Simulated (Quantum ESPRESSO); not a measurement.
# KMgF3, cubic perovskite type, strained in the (001) plane, stepped through biaxial strain in the plane, part 5 of 6

What law, if any, do the results for KMgF3, cubic perovskite type, strained in the (001) plane follow against biaxial strain in the plane?

Quantum ESPRESSO 7.5; plane-wave DFT, PBE, GBRV ultrasoft pseudopotentials.

So far. Step 3 (Variable-cell relaxation, -4 %):  The last row is no step: it is a fresh SCF in the final cell with a new plane-wave basis, -1 meV from the row before. Step 6 (Relaxing cell and ions, -3 %):  The last row is no step: it is a fresh SCF in the final cell with a new plane-wave basis, -0 meV from the row before.

## Step 9: Relaxing cell and ions, 3 %

Contents of m7.relax.in:

```
&control
  prefix = 'm7.relax'
  outdir = './out'
  pseudo_dir = './pseudo'
  nstep = 40
  forc_conv_thr = 0.001
  calculation = 'vc-relax'
/
&system
  ibrav = 0
  nat = 5
  ntyp = 3
  ecutwfc = 50
  ecutrho = 250
  occupations = 'fixed'
/
&electrons
  conv_thr = 1e-10
  mixing_beta = 0.6
  electron_maxstep = 120
/
&ions
/
&cell
  cell_dofree = 'z'
  press_conv_thr = 0.3
/
ATOMIC_SPECIES
  K   39.0983  k_pbe_v1.4.uspp.F.UPF
  F   18.9984  f_pbe_v1.4.uspp.F.UPF
  Mg  24.3050  mg_pbe_v1.4.uspp.F.UPF
CELL_PARAMETERS angstrom
  4.17509698145000 0.00000000000000 0.00000000000000
  0.00000000000000 4.17509698145000 0.00000000000000
  0.00000000000000 0.00000000000000 4.05349221500000
ATOMIC_POSITIONS crystal
  K   0.000000000000 0.000000000000 0.000000000000
  F   0.500000000000 0.500000000000 0.000000000000
  Mg  0.500000000000 0.500000000000 0.500000000000
  F   0.500000000000 0.000000000000 0.500000000000
  F   0.000000000000 0.500000000000 0.500000000000
K_POINTS automatic
  6 6 6 0 0 0
```

On the command line:

```
$ OMP_NUM_THREADS=1 mpirun -n 4 pw.x -nk 4 -in m7.relax.in > m7.relax.out
```

The log of the run:

```text
[banner, memory and clock lines left out]
Program PWSCF v.7.5 starts
[...]
Message from routine setup:
[...]
number of electrons       =        40.00
     number of Kohn-Sham states=           20
     kinetic-energy cutoff     =      50.0000  Ry
     charge density cutoff     =     250.0000  Ry
[...]
number of k points=    40
[...]
Dense  grid:    31883 G-vectors     FFT dimensions: (  40,  40,  40)
[...]
Starting wfcs are   25 randomized atomic wfcs
[...]
estimated scf accuracy    <       0.34015264 Ry
[...]
estimated scf accuracy    <       0.12666941 Ry
[...]
estimated scf accuracy    <       0.00319648 Ry
[...]
estimated scf accuracy    <       0.00078275 Ry
[...]
estimated scf accuracy    <       0.00021246 Ry
[...]
estimated scf accuracy    <       0.00003107 Ry
[...]
estimated scf accuracy    <       0.00000027 Ry
[...]
estimated scf accuracy    <       0.00000012 Ry
[...]
estimated scf accuracy    <          5.0E-09 Ry
[...]
estimated scf accuracy    <          6.0E-09 Ry
[...]
estimated scf accuracy    <          3.3E-10 Ry
[...]
highest occupied level (ev):     1.8120
!    total energy              =    -328.89319281 Ry
     estimated scf accuracy    <          4.6E-11 Ry
[...]
one-electron contribution =    -193.57949916 Ry
     hartree contribution      =     111.88477770 Ry
     xc contribution           =     -54.37341941 Ry
     ewald contribution        =    -192.82505195 Ry
     convergence has been achieved in  12 iterations
[...]
Total force =     0.000000     Total SCF correction =     0.000000
[...]
estimated scf accuracy    <       0.00000264 Ry
[...]
estimated scf accuracy    <       0.00000052 Ry
[...]
estimated scf accuracy    <       0.00000008 Ry
[...]
estimated scf accuracy    <          3.8E-09 Ry
[...]
estimated scf accuracy    <          9.0E-10 Ry
[...]
estimated scf accuracy    <          1.7E-10 Ry
[...]
highest occupied level (ev):     1.8415
!    total energy              =    -328.89340526 Ry
     estimated scf accuracy    <          7.8E-11 Ry
[...]
one-electron contribution =    -193.23657199 Ry
     hartree contribution      =     111.76291386 Ry
     xc contribution           =     -54.37839786 Ry
     ewald contribution        =    -193.04134925 Ry
     convergence has been achieved in   7 iterations
[...]
Total force =     0.000000     Total SCF correction =     0.000000
[...]
WARNING: bfgs curvature condition failed, Theta= 0.984
[...]
estimated scf accuracy    <       0.00000315 Ry
[...]
estimated scf accuracy    <       0.00000060 Ry
[...]
estimated scf accuracy    <       0.00000010 Ry
[...]
estimated scf accuracy    <          4.1E-09 Ry
[...]
estimated scf accuracy    <          1.2E-09 Ry
[...]
estimated scf accuracy    <          2.0E-10 Ry
[...]
estimated scf accuracy    <          1.3E-10 Ry
[...]
estimated scf accuracy    <          1.7E-11 Ry
[...]
highest occupied level (ev):     1.8743
!    total energy              =    -328.89358668 Ry
     estimated scf accuracy    <          2.7E-14 Ry
[...]
one-electron contribution =    -192.86019977 Ry
     hartree contribution      =     111.62982265 Ry
     xc contribution           =     -54.38400514 Ry
     ewald contribution        =    -193.27920441 Ry
     convergence has been achieved in   9 iterations
[...]
Total force =     0.000000     Total SCF correction =     0.000000
[...]
estimated scf accuracy    <       0.00000721 Ry
[...]
estimated scf accuracy    <       0.00000135 Ry
[...]
estimated scf accuracy    <       0.00000023 Ry
[...]
estimated scf accuracy    <          9.3E-09 Ry
[...]
estimated scf accuracy    <          2.8E-09 Ry
[...]
estimated scf accuracy    <          4.8E-10 Ry
[...]
estimated scf accuracy    <          3.4E-10 Ry
[...]
estimated scf accuracy    <          4.2E-11 Ry
[...]
highest occupied level (ev):     1.9240
!    total energy              =    -328.89375117 Ry
     estimated scf accuracy    <          3.5E-13 Ry
[...]
one-electron contribution =    -192.29698838 Ry
     hartree contribution      =     111.43163889 Ry
     xc contribution           =     -54.39257354 Ry
     ewald contribution        =    -193.63582814 Ry
     convergence has been achieved in   9 iterations
[...]
Total force =     0.000000     Total SCF correction =     0.000000
[...]
estimated scf accuracy    <       0.00000399 Ry
[...]
estimated scf accuracy    <       0.00000077 Ry
[...]
estimated scf accuracy    <       0.00000013 Ry
[...]
estimated scf accuracy    <          5.9E-09 Ry
[...]
estimated scf accuracy    <          1.4E-09 Ry
[...]
estimated scf accuracy    <          2.5E-10 Ry
[...]
estimated scf accuracy    <          1.4E-10 Ry
[...]
estimated scf accuracy    <          1.8E-11 Ry
[...]
highest occupied level (ev):     1.9611
!    total energy              =    -328.89378549 Ry
     estimated scf accuracy    <          5.0E-14 Ry
[...]
one-electron contribution =    -191.88229811 Ry
     hartree contribution      =     111.28654205 Ry
     xc contribution           =     -54.39904132 Ry
     ewald contribution        =    -193.89898812 Ry
     convergence has been achieved in   9 iterations
[...]
Total force =     0.000000     Total SCF correction =     0.000000
[...]
number of electrons       =        40.00
     number of Kohn-Sham states=           20
     kinetic-energy cutoff     =      50.0000  Ry
     charge density cutoff     =     250.0000  Ry
[...]
number of k points=    40
[...]
Dense  grid:    31281 G-vectors     FFT dimensions: (  40,  40,  40)
[...]
Starting wfcs are   25 randomized atomic wfcs
[...]
estimated scf accuracy    <       0.31140522 Ry
[...]
estimated scf accuracy    <       0.08695509 Ry
[...]
estimated scf accuracy    <       0.00256772 Ry
[...]
estimated scf accuracy    <       0.00027521 Ry
[...]
estimated scf accuracy    <       0.00000563 Ry
[...]
estimated scf accuracy    <       0.00000032 Ry
[...]
estimated scf accuracy    <       0.00000013 Ry
[...]
estimated scf accuracy    <          2.2E-09 Ry
[...]
estimated scf accuracy    <          4.4E-10 Ry
[...]
estimated scf accuracy    <          2.0E-11 Ry
[...]
highest occupied level (ev):     1.9611
!    total energy              =    -328.89376539 Ry
     estimated scf accuracy    <          2.5E-13 Ry
[...]
one-electron contribution =    -191.88232076 Ry
     hartree contribution      =     111.28658893 Ry
     xc contribution           =     -54.39904544 Ry
     ewald contribution        =    -193.89898812 Ry
     convergence has been achieved in  11 iterations
[...]
Total force =     0.000000     Total SCF correction =     0.000000
[...]
```

Elapsed: 71 s, on 4 MPI ranks of Arm Neoverse V1, shared host; peak memory 0.46 GiB.

The steps of the relaxation:

```csv
step,energy less that of the first step (eV),largest force (eV/Å),volume (Å³)
1,0.0000,0.0000,70.66
2,-0.0029,0.0000,70.41
3,-0.0054,0.0000,70.14
4,-0.0076,0.0000,69.73
5,-0.0081,0.0000,69.43
6,-0.0078,0.0000,69.43
```

```csv
"conventional cell, symmetrised",before,after,change
a (Å),4.175,4.175,-0.0 %
b (Å),4.175,4.175,-0.0 %
c (Å),4.053,3.983,-1.7 %
volume (Å³/atom),14.13,13.89,-1.7 %
```

The relaxed structure:

```xyz
5
Lattice="4.1751 0.0000 0.0000 0.0000 4.1751 0.0000 0.0000 0.0000 3.9829" Properties=species:S:1:pos:R:3 pbc="T T T"
K     0.0000    0.0000    0.0000
F     2.0875    2.0875    0.0000
Mg    2.0875    2.0875    1.9915
F     2.0875    0.0000    1.9915
F     0.0000    2.0875    1.9915
```

 The last row is no step: it is a fresh SCF in the final cell with a new plane-wave basis, +0 meV from the row before.

Read from the output:

* free energy: -4474.8276 eV
* valence top, on the run's zero: 1.961 eV

## Step 10: SCF with pw.x, 3 %

Contents of m7.scf.in:

```
&control
  prefix = 'm7.scf'
  outdir = './out'
  pseudo_dir = './pseudo'
  calculation = 'scf'
  tprnfor = .true.
/
&system
  ibrav = 0
  nat = 5
  ntyp = 3
  ecutwfc = 40
  ecutrho = 200
  occupations = 'fixed'
  nbnd = 24
/
&electrons
  conv_thr = 1e-09
  mixing_beta = 0.6
  electron_maxstep = 120
/
ATOMIC_SPECIES
  K   39.0983  k_pbe_v1.4.uspp.F.UPF
  F   18.9984  f_pbe_v1.4.uspp.F.UPF
  Mg  24.3050  mg_pbe_v1.4.uspp.F.UPF
CELL_PARAMETERS angstrom
  4.17509698100000 0.00000000000000 0.00000000000000
  0.00000000000000 4.17509698100000 0.00000000000000
  0.00000000000000 0.00000000000000 3.98291061300000
ATOMIC_POSITIONS crystal
  K   0.000000000000 0.000000000000 0.000000000000
  F   0.500000000000 0.500000000000 0.000000000000
  Mg  0.500000000000 0.500000000000 0.500000000000
  F   0.500000000000 0.000000000000 0.500000000000
  F   0.000000000000 0.500000000000 0.500000000000
K_POINTS automatic
  6 6 6 0 0 0
```

On the command line:

```
$ OMP_NUM_THREADS=1 mpirun -n 4 pw.x -nk 4 -in m7.scf.in > m7.scf.out
```

The log of the run:

```text
[banner, memory and clock lines left out]
Program PWSCF v.7.5 starts
[...]
Message from routine setup:
[...]
number of electrons       =        40.00
     number of Kohn-Sham states=           24
     kinetic-energy cutoff     =      40.0000  Ry
     charge density cutoff     =     200.0000  Ry
[...]
number of k points=    40
[...]
Dense  grid:    22421 G-vectors     FFT dimensions: (  36,  36,  36)
[...]
Starting wfcs are   25 randomized atomic wfcs
[...]
estimated scf accuracy    <       0.32026287 Ry
[...]
estimated scf accuracy    <       0.10838421 Ry
[...]
estimated scf accuracy    <       0.00352119 Ry
[...]
estimated scf accuracy    <       0.00024829 Ry
[...]
estimated scf accuracy    <       0.00003767 Ry
[...]
estimated scf accuracy    <       0.00000287 Ry
[...]
estimated scf accuracy    <       0.00000098 Ry
[...]
estimated scf accuracy    <       0.00000002 Ry
[...]
highest occupied, lowest unoccupied level (ev):     1.9616    8.6109
!    total energy              =    -328.89073000 Ry
     estimated scf accuracy    <          3.3E-10 Ry
[...]
one-electron contribution =    -191.87786705 Ry
     hartree contribution      =     111.28465563 Ry
     xc contribution           =     -54.39853045 Ry
     ewald contribution        =    -193.89898813 Ry
     convergence has been achieved in   9 iterations
[...]
Total force =     0.000000     Total SCF correction =     0.000000
[...]
```

The job ended after 8 s (4 MPI ranks; peak memory 0.37 GiB).

Numbers from this step:

| Item | Value |
| --- | --- |
| free energy | -4474.7863 eV |
| valence top, on the run's zero | 1.962 eV |
| conduction bottom, on the run's zero | 8.611 eV |
| gap by band count | 6.649 eV |

## Step 11: Complex band structure, 3 %

Contents of m7.cbs.in:

```
&inputcond
  outdir = './out'
  prefixl = 'm7.scf'
  band_file = 'm7.cbs'
  ikind = 0
  ewind = 4.0
  epsproj = 1e-05
  nz1 = 7
  energy0 = 9.45
  denergy = -0.15
/
3
  0.00000000 0.00000000 1.00000000
  0.50000000 0.00000000 1.00000000
  0.50000000 0.50000000 1.00000000
71
```

On the command line:

```
$ OMP_NUM_THREADS=1 mpirun -n 4 pwcond.x -in m7.cbs.in > m7.cbs.out
```

The log of the run:

```text
[banner, memory and clock lines left out]
Program PWCOND v.7.5 starts
[citation notice left out]

[...]
./out/m7.scf.save/

     IMPORTANT: XC functional enforced from input :
     Exchange-correlation= PBE
                           (   1   4   3   4   0   0   0)
     Any further DFT definition will be discarded
     Please, verify this is what you really want

     Reading collected, re-writing distributed wavefunctions

===== INPUT FILE containing the left lead =====

     GEOMETRY:

     lattice parameter (alat)  =       7.8898  a.u.
[...]
---  E-Ef =   -0.9000000  k =    0.5000000   0.5000000
---  ie =         70  ik =          3
 Nchannels of the left tip =            0
 Right moving states:
   k1(2pi/a)   k2(2pi/a)   E-Ef (eV)
 Left moving states:
   k1(2pi/a)   k2(2pi/a)   E-Ef (eV)

---  E-Ef =   -1.0500000  k =    0.5000000   0.5000000
---  ie =         71  ik =          3
 Nchannels of the left tip =            2
 Right moving states:
   k1(2pi/a)   k2(2pi/a)   E-Ef (eV)
  -0.0565554   0.0000000  -1.0500000
  -0.0565554   0.0000000  -1.0500000
 Left moving states:
   k1(2pi/a)   k2(2pi/a)   E-Ef (eV)
   0.0565555   0.0000000  -1.0500000
   0.0565555   0.0000000  -1.0500000

[...]
```

Elapsed: 3 min, on 4 MPI ranks; peak memory 0.33 GiB.

K across = (0, 0) in the cell's reciprocal vectors; values within 0.0025 1/Å of each other count once, columns are sorted by size at each energy, a dash where no further value was kept. The Im kz of the slowest decaying states by energy, zero at the highest filled level of the SCF mesh:

```csv
energy (eV),decay 1 (Å⁻¹),decay 2 (Å⁻¹),decay 3 (Å⁻¹)
-1.05,0.236,0.515,0.746
-0.75,0.183,0.599,0.853
-0.30,0.048,0.082,0.363
0.00,0.273,0.507,0.535
0.45,0.393,0.657,0.661
0.75,0.441,0.705,0.725
1.05,0.475,0.741,0.773
1.50,0.51,0.778,0.828
1.80,0.525,0.795,0.856
2.25,0.537,0.813,0.89
2.55,0.541,0.82,0.907
3.00,0.538,0.827,0.896
3.30,0.532,0.828,0.886
3.60,0.523,0.827,0.876
4.05,0.502,0.823,0.857
4.35,0.484,0.818,0.844
4.80,0.449,0.807,0.821
5.10,0.419,0.797,0.804
5.40,0.384,0.786,0.973
5.85,0.316,0.756,0.767
6.15,0.255,0.735,0.752
6.60,0.082,0.699,0.725
6.90,0.673,0.705,0.922
7.35,0.63,0.67,0.904
7.65,0.598,0.644,0.891
7.95,0.563,0.614,0.877
8.40,0.503,0.561,0.855
8.70,0.456,0.519,0.84
9.15,0.367,0.44,0.814
9.45,0.286,0.369,0.796
```

[end of part 5 of 6]

[Logs are printed without paths, hosts, clocks, repeated set-up lines and the standing remarks that a program may print on its own settings, such as how far it seeks lower states.]

[Hosts, paths, dates, database ids (printed as entryN), source tags and the programs' standing remarks are cut or masked in the printed files.]

[Maps of the electrostatic potential energy from the unnamed code leave out the sawtooth potential of an applied field or a dipole correction, so their vacuum need not be flat; planar profiles and work functions include it.]
